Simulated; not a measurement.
# From contact to tunnelling in a linear Re chain, part 3 of 3

Aim: how does the conductance of a linear Re chain fall as one bond is opened?

DFT PBE, plane waves, PAW; relaxation of a chain's period (the session's first sound run).

So far, conductance of the junction (G₀): step 4 (transmission between the leads, stretch of the bond -0.2 Å …) 2.53; step 9 (stretch of the bond 1.8 Å, k-mesh 1×1×4) 0.899; step 11 (stretch of the bond 2.5 Å, k-mesh 1×1×4) 0.511; step 12 (stretch of the bond 3.3 Å, k-mesh 1×1×4) 0.161; step 13 (stretch of the bond 4.2 Å, k-mesh 1×1×4) 0.0344.

In doubt: warnings of the run leave room for a lower electronic state, so energies may not be the lowest and differences between runs may mislead.

**16. The same system on other settings**

This step: DFT PBE, plane waves, PAW; transmission of a junction in a chain; changed: scf.occupations.method = "fermi_dirac", scf.occupations.width = 0.3.

The atoms of the transmission run (1.2 Å) are kept and the input is varied, to see whether the result depends on it.

Contents of input.yaml:

```yaml
crystal:
  lattice:
    - [7.5, 0.0, 0.0]
    - [0.0, 7.5, 0.0]
    - [0.0, 0.0, 29.9259855985]
  atoms:
    - { symbol: Re, position: [0.5, 0.5, 0.0], spin: 1.58 }
    - { symbol: Re, position: [0.5, 0.5, 0.079991756], spin: 1.58 }
    - { symbol: Re, position: [0.5, 0.5, 0.159983512], spin: 1.58 }
    - { symbol: Re, position: [0.5, 0.5, 0.239975268], spin: 1.58 }
    - { symbol: Re, position: [0.5, 0.5, 0.319967023], spin: 1.58 }
    - { symbol: Re, position: [0.5, 0.5, 0.399958779], spin: 1.58 }
    - { symbol: Re, position: [0.5, 0.5, 0.520049465], spin: 1.58 }
    - { symbol: Re, position: [0.5, 0.5, 0.600041221], spin: 1.58 }
    - { symbol: Re, position: [0.5, 0.5, 0.680032977], spin: 1.58 }
    - { symbol: Re, position: [0.5, 0.5, 0.760024732], spin: 1.58 }
    - { symbol: Re, position: [0.5, 0.5, 0.840016488], spin: 1.58 }
    - { symbol: Re, position: [0.5, 0.5, 0.920008244], spin: 1.58 }
magnetization:
  spin_polarized: true
kpoints:
  mp_grid: { grid: [1, 1, 5] }
scf:
  occupations: { method: fermi_dirac, width: 0.3 }
hamiltonian:
  xc: pbe
output:
  transmission:
    e_range: [-2, 2]
    de: 0.035
    kmesh: [1, 1]
    reduced_basis: true
    leads: [[11, 0]]
  dos: { projected: true, e_range: [-4, 3] }
  write_potential: true
  write_density: true
  volumetric_format: npy
```

Run with:

```bash
dft run input.yaml --threads 4 --pin off --max-ram 8192MiB --backend cpu --events-out ev --progress --plain --runs-dir out
```

Run time: 2.2 min. Hardware: 4 threads of Arm Neoverse V2, shared host; peak memory 4.4 GiB.

Residual by cycle:

cycle, log10 residual and a bar from the least value:
```
        1        1.1 ##############################
        3       -0.6 #########################
        5       -0.4 #########################
        6       -0.9 ########################
        8       -1.2 #######################
       10       -1.1 #######################
       12       -1.9 ####################
       14       -2.7 ##################
       16       -4.7 ############
       17       -5.4 ##########
       19       -7.1 ####
       21       -8.4
```

The run finished with changed settings (scf.occupations.method = "fermi_dirac" and scf.occupations.width = 0.3); it serves as a test.

**17. A repeat with changed settings: hamiltonian.xc = "r2scan" and basis.ecutwfc = "40.4 Ry"**

This step: DFT r2SCAN, plane waves, PAW; transmission of a junction in a chain; changed: hamiltonian.xc = "r2scan", basis.ecutwfc = "40.4 Ry".

input.yaml: that of step 16 with these lines changed.

```diff
@@ -23,5 +23,5 @@
 scf:
-  occupations: { method: fermi_dirac, width: 0.3 }
+  occupations: { method: fermi_dirac, width: 0.05 }
 hamiltonian:
-  xc: pbe
+  xc: r2scan
 output:
@@ -37 +37,3 @@
   volumetric_format: npy
+basis:
+  ecutwfc: "40.4 Ry"
```

Run time: 5.3 min. Hardware: 4 threads; peak memory 7.5 GiB.

The two runs compared:

```csv
quantity,unsound run,this run,difference
total moment (μB),1.6779,34.183,-32.5
absolute moment (μB),30.160,34.402,-4.24
"transmission at the energy nearest the Fermi level, spin up",1.2006,0.85262,0.348
"transmission at the energy nearest the Fermi level, spin down",1.4533,0.83993,0.613
"channels at the energy nearest the Fermi level, spin up",6,3,3
step of the lead's Hamiltonian (meV),1286.9,174.2,1113
conductance of the lead as this run defines it (G₀),5.0182,3.5001,1.52
conductance of the junction (G₀),1.3205,0.84810,0.472
```

The two runs differ clearly in the total moment: 1.68 μB against 34.2 μB.

This step gave:

| Item | Value |
| --- | --- |
| energy at zero smearing | -130501.8882 eV |
| total moment | 34.18 μB |
| absolute moment | 34.40 μB |
| transmission at the energy nearest the Fermi level, spin up | 0.8526 |
| transmission at the energy nearest the Fermi level, spin down | 0.8399 |
| channels at the energy nearest the Fermi level, spin up | 3 |
| channels at the energy nearest the Fermi level, spin down | 4 |
| step of the lead's Hamiltonian | 174.2 meV |
| conductance of the lead as this run defines it | 3.500 G₀ |
| conductance of the junction | 0.8481 G₀ |

The transmission by energy, zero at the Fermi level:

```csv
energy (eV),spin up,spin down
-2.000,1.06,0.448
-1.895,0.996,0.475
-1.790,0.946,0.502
-1.685,0.955,0.529
-1.615,1.06,0.547
-1.510,1.01,0.575
-1.405,1.08,0.603
-1.300,1.24,0.631
-1.195,1.37,0.661
-1.125,1.40,0.681
-1.090,1.40,0.691
-0.985,1.31,0.718
-0.915,1.21,0.733
-0.810,1.07,0.750
-0.705,0.971,0.875
-0.600,0.915,0.803
-0.495,0.892,0.701
-0.390,0.890,0.702
-0.285,0.895,0.736
-0.215,0.855,0.763
-0.110,0.842,0.801
-0.005,0.853,0.840
0.100,0.866,0.886
0.205,0.884,0.941
0.310,0.911,1.00
0.415,0.951,1.07
0.485,0.986,1.11
0.590,1.05,1.16
0.695,1.12,1.25
0.800,1.18,1.35
0.905,1.21,1.44
1.010,1.21,1.53
1.115,1.19,1.61
1.185,1.18,1.65
1.290,1.18,1.67
1.395,1.21,1.66
1.500,1.29,1.66
1.605,1.44,1.64
1.710,1.78,1.63
1.815,2.51,1.65
1.885,2.89,1.70
```

Site moment by atom:

| atom | site moment (μB) |
| --- | --- |
| Re1 | 1.74 |
| Re2 | 1.43 |
| Re3 | 1.87 |
| Re4 | 1.62 |
| Re5 | 1.49 |
| Re6 | 2.15 |
| Re7 | 2.15 |
| Re8 | 1.49 |
| Re9 | 1.62 |
| Re10 | 1.87 |
| Re11 | 1.43 |
| Re12 | 1.74 |

It took 5.3 min against 96 s for the run it varies, and the conductance is 0.848 G₀ against 1.06 G₀.

The two runs compared:

```csv
quantity,this run,the run it varies,difference
total moment (μB),34.183,10.939,23.2
absolute moment (μB),34.402,32.809,1.59
"transmission at the energy nearest the Fermi level, spin up",0.85262,1.0270,-0.174
"transmission at the energy nearest the Fermi level, spin down",0.83993,1.0617,-0.222
"channels at the energy nearest the Fermi level, spin up",3,4,-1
"channels at the energy nearest the Fermi level, spin down",4,6,-2
conductance of the lead as this run defines it (G₀),3.5001,4.9997,-1.50
conductance of the junction (G₀),0.84810,1.0639,-0.216
```

The two runs differ clearly in the total moment: 34.2 μB against 10.9 μB.

**18. Summary of results**

```json
{"conductance, bond stretched by -0.2 Å": "2.53 G₀", "conductance, bond stretched by 0.3 Å": "1.77 G₀", "conductance, bond stretched by 0.7 Å": "1.59 G₀", "conductance, bond stretched by 1.2 Å": "1.06 G₀", "conductance, bond stretched by 1.8 Å": "0.899 G₀", "conductance, bond stretched by 2.5 Å": "0.511 G₀", "conductance, bond stretched by 3.3 Å": "0.161 G₀", "conductance, bond stretched by 4.2 Å": "0.0344 G₀", "mean slope of −ln G over the 4 widest gaps": "1.38 per Å, one decade in 1.67 Å"}
```

In words: The conductance falls from 2.53 G₀ to 0.0344 G₀ as the bond goes from -0.2 to 4.2 Å of stretch. The fit over the 4 widest gaps begins near contact or bends, so its slope of 1.38 per Å is a mean and no vacuum decay constant. The other bonds were kept at the relaxed length, so the jump to contact of a real chain is absent. Transport is coherent and elastic here: the atoms are frozen, so scattering by vibrations plays no part. In 8 junction runs the lead taken from the cell conducts 4.95 G₀ to 5.00 G₀ against 6.00 G₀ for the perfect chain's own run, a sign of another magnetic state or a shifted level there. Spin-orbit coupling is left out, which matters for the bands of heavy atoms. No search over magnetic orders was made; another may lie lower. In 10 runs the program finds the step of the lead's Hamiltonian too large, so longer leads may change the transmission. One term of the program's error estimate for a conductance, of a junction or of the perfect wire, exceeds 1000 % in this session. The program warns that another magnetic order came up in at least one run, so relaxation and transmission may not share one magnetic state, and it may not be the lowest. For the perfect chain only parallel moments were started; its antiparallel and spiral orders were not tested. The lead's cell of one atom keeps the chain straight and evenly spaced; a zigzag or dimerised form may lie lower.

[Logs are printed without paths, hosts, clocks, repeated set-up lines and the standing remarks that a program may print on its own settings, such as how far it seeks lower states.]

[Hosts, paths, dates, database ids (printed as entryN), source tags and the programs' standing remarks are cut or masked in the printed files.]
